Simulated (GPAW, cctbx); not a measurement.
## RuS3: deformation density and structure factors from DFT

Question: by how much does bonding change the X-ray structure factors of RuS3, and what does a routine refinement make of it?

The cell comes from substitution in a known structure type and wasn't matched to any measured phase. All numbers below are calculated.

## 1. Find the equilibrium geometry

The density hangs on the geometry, so cell and atoms are relaxed first, with the symmetry held. The cutoff is set higher than for the density because stress converges slowly with plane waves.

Settings: GPAW 26.7.0, PBE, 570 eV, 3×3×3 k-points, Fermi–Dirac width 0.05 eV, BFGS to 0.03 eV/Å.

```text
cell
1.0
     4.496000000    0.000000000    0.000000000
     0.000000000    4.496000000    0.000000000
     0.000000000    0.000000000    4.496000000
Ru S
1 3
Direct
0.000000000 0.000000000 0.000000000
0.500000000 0.000000000 0.000000000
0.000000000 0.500000000 0.000000000
0.000000000 0.000000000 0.500000000
```

```console
$ OMP_NUM_THREADS=1 mpirun -n 4 gpaw python run.py > gpaw.log
```

```text
BFGS:    0      -18.316244        1.553731
BFGS:    1      -18.412110        1.293959
BFGS:    2      -18.653255        0.170824
BFGS:    3      -18.659293        0.030016
BFGS:    4      -18.659557        0.001468
cell  4.6715 4.6715 4.6715  90.00 90.00 90.00
volume 101.945 A^3, largest force 0.000 eV/A, largest stress 0.01 GPa
```

The cell moved far, while the k-mesh and basis were chosen for the start, so the final shape may be somewhat biased.

After 4 steps the volume has changed by +12.2 % and the energy by -0.343 eV; the largest stress left is 0.01 GPa. It took 15 s on 4 cores of Intel(R) Xeon(R) Platinum 8488C (Sapphire Rapids) (shared host), peak memory 0.84 GiB.

Relaxed structure: Pm-3m (no. 221), a = 4.6715 Å, b = 4.6715 Å, c = 4.6715 Å, α = 90.00°, β = 90.00°, γ = 90.00°.

```csv
atom,mult.,x,y,z
Ru1,1,0,0,0
S1,3,1/2,0,0
```

## 2. Density and charge transfer

X-rays see the whole electron density, so the PAW density is rebuilt with its core regions. Subtracting spherical free atoms from the same code cancels the cores and leaves the deformation density Δρ, the part due to bonding.

Settings: PBE, 450 eV, 4×4×4 k-points, Fermi–Dirac width 0.05 eV; primitive cell of 4 atoms.

```console
$ OMP_NUM_THREADS=1 mpirun -n 4 gpaw python run.py > gpaw.log
```

```text
|iter:   1|       0s |  -22.191309 | +0.08 |       |
|iter:   2|       1s |  -20.099896 | -1.35 | -0.85 |
|iter:   3|       1s |  -19.216758 | -1.37 | -1.09 |
...
|iter:   8|       2s |  -19.166914c| -5.71 | -3.54 |
|iter:   9|       3s |  -19.166915c| -7.02 | -4.15c|
|iter:  10|       3s |  -19.166916c| -7.60c| -4.83c|
```

```text
grid (48, 48, 48)  electrons 92.000  moved by bonding 0.565 e
deformation density beyond 0.5 A of the nuclei: max 0.133, min -0.460 e/A^3
atom        x       y       z   Voronoi charge  moment
Ru1    0.0000  0.0000  0.0000      0.270       0.00
S 2    0.5000  0.0000  0.0000     -0.090       0.00
S 3    0.0000  0.5000  0.0000     -0.090       0.00
S 4    0.0000  0.0000  0.5000     -0.090       0.00
mean inner potential of superposed free atoms 11.737 V
total magnetic moment 0.000 muB
```

Deformation density in a plane through the shortest contact of the Ru atom at the origin, in 0.01 e/Å³ (clipped at ±99); x from -1.6 to 3.9 Å, y from 2.4 down to -2.4 Å:

```text
  0   0   0  -1   .   .   0   0   0   0   0   0   0   0   0   0
  0   0   0  -1   .   .   0   0   0   0   0   0   0   0   0   0
  0   1   2   4   5   5   3   1   0   0   0   0   0   0   1   3
  1   1   2   5   6   6   4   2   1   0   0   0   0   1   1   3
  2   3   0  -5 -17 -12  -3   1   3   2   0   0   1   3   2  -2
  5   6  -5  -8   . -11  -9  -1   7   2  -2   .   0   6   3  -8
  5   7 -13 -50   .   . -42  -4   9   1   .   .  -2   8   3 -27
  5   6  -5  -8   . -11  -9  -1   7   2  -2   .   0   6   3  -8
  2   3   0  -5 -17 -12  -3   1   3   2   0   0   1   3   2  -2
  1   1   2   5   6   6   4   2   1   0   0   0   0   1   1   3
  0   1   2   4   5   5   3   1   0   0   0   0   0   0   1   3
  0   0   0  -1   .   .   0   0   0   0   0   0   0   0   0   0
  0   0   0  -1   .   .   0   0   0   0   0   0   0   0   0   0
```

Atoms in or within 0.15 Å of the plane: Ru (0.0, 0.0), S (2.3, 0.0), S (0.0, 2.3), S (0.0, -2.3) Å. Dots mark points within about 0.45 Å of a nucleus; large values next to them are atomic features.

S gains most (-0.09 e) and Ru loses most (+0.27 e), as electronegativity suggests. Such charges fall far short of formal ones, since overlapping free atoms already put density on their neighbours. Along the shortest contact from the Ru atom at the map's origin, Ru–S at 2.34 Å, Δρ is +0.06 e/Å³ at the midpoint and highest, +0.09, 1.39 Å from Ru (points within 0.5 Å of a nucleus left out): a modest build-up. At the midpoints of other shortest contacts it is +0.01 (S–S, 3.30 Å) e/Å³. Point values carry grid noise of about 0.01 e/Å³. The run needed 10 iterations, 7.4 s.

## 3. From the density to structure factors

The Fourier components of Δρ, added to those of the free atoms, give the static X-ray structure factors; the Mott–Bethe relation turns them into the Fourier components V of the potential that fast electrons feel.

```text
static structure factors of the conventional cell: F in electrons, V (Mott-Bethe) in volts
   h  k  l      d  |F| table  |F| free   |F| DFT   change   |V| free  |V| DFT  change %
   0  1  0  4.6715    54.350    54.339    54.312   -0.027     5.554    5.581      0.5
   0  1  1  3.3032    25.343    25.284    25.078   -0.206     1.332    1.433      7.6
   1  1  1  2.6971     1.380     1.270     0.987   -0.283     1.724    1.631     -5.4
   0  2  0  2.3357    66.533    66.548    66.398   -0.150     6.243    6.280      0.6
   0  2  1  2.0892    43.073    43.059    42.848   -0.211     3.324    3.366      1.2
   1  2  1  1.9071    22.038    21.999    21.812   -0.187     0.981    1.012      3.1
   0  2  2  1.6516    56.732    56.774    56.628   -0.147     4.320    4.338      0.4
   1  2  2  1.5572    37.640    37.662    37.569   -0.093     2.435    2.445      0.4
   0  3  0  1.5572    37.640    37.662    37.726    0.064     2.435    2.428     -0.3
   0  3  1  1.4773    19.637    19.651    19.701    0.050     0.819    0.814     -0.6
   1  3  1  1.4085     2.511     2.528     2.588    0.059     0.582    0.588      0.9
   2  2  2  1.3485    51.271    51.305    51.281   -0.024     3.327    3.329      0.1
   0  3  2  1.2956    34.252    34.287    34.316    0.029     1.941    1.938     -0.1
   1  3  2  1.2485    17.879    17.928    17.980    0.053     0.706    0.702     -0.5
```

The largest X-ray change is -0.28 e on 111, 22.3 % of |F|. For electrons V goes as (Z − F)/g², so a change of F counts against Z − F, which is small at low angle and wherever the atoms' terms cancel: |V| of 011 moves by +7.6 % (1.33 to 1.43 V) against -0.8 % in |F|. The tabulated Hartree–Fock atoms differ from the free DFT atoms by up to 0.11 e, so the choice of reference atom matters too.

## 4. Refining ordinary atoms against data with bonding

Routine crystallography fits spherical atoms. To see the bias, intensities are simulated from tabulated atoms plus the DFT change ΔF, so that bonding alone can misfit (3406 reflections of the full sphere, merged to the counts below, to 0.5 Å, 0.5 % proportional noise plus counting noise, assumed isotropic U as listed, Δρ smeared by the mean U) and refined with cctbx over different ranges.

```csv
range,data,R1,GooF,U Ru1 (true 0.0082),U S1 (true 0.0116),largest shift (Å),"Δρ max, min (e/Å³)"
all data,119,0.0025,1.62,0.0082,0.0116,0.0000,"0.08, -0.34"
"low resolution, d > 0.84",33,0.0024,2.10,0.0080,0.0114,0.0000,"0.08, -0.10"
"high order, d < 0.75",75,0.0025,1.27,0.0082,0.0116,0.0000,"0.09, -0.16"
"occupancies free, d > 0.7",51,0.0023,1.90,0.0081,0.0116,0.0000,"0.10, -0.16"
```

With all data GooF is 1.62, so the misfit of spherical atoms stands above the noise; the top residual peak lies 0.90 Å from S and 1.44 Å from Ru. No U is off by more than 3 s.u. at low resolution. Symmetry fixes every coordinate, so the shifts are zero by construction. With Ru1 held at 1 and the scale free, the other occupancies refine to S1 1.002(0.002), within three s.u. of full.

## 5. Answer

Bonding moves 0.56 e in the primitive cell of RuS3 and changes the structure factors of the conventional cell in the table above by at most 0.28 e (111, 22.3 %), and among reflections above 2 % of the strongest by up to 2.3 % (131). The shortest bond, Ru–S, has Δρ = +0.06 e/Å³ at its midpoint. With all data GooF is 1.62, so the misfit of spherical atoms stands above the noise. Limits: static density, frozen cores, no spin–orbit coupling.

[Outputs are excerpts: Python notices, other lines and further rows are left out; steps that failed or that the build refused (PBEsol, TPSS) are not shown.]

[Logs are printed without paths, hosts, clocks, repeated set-up lines and the standing remarks that a program may print on its own settings, such as how far it seeks lower states.]
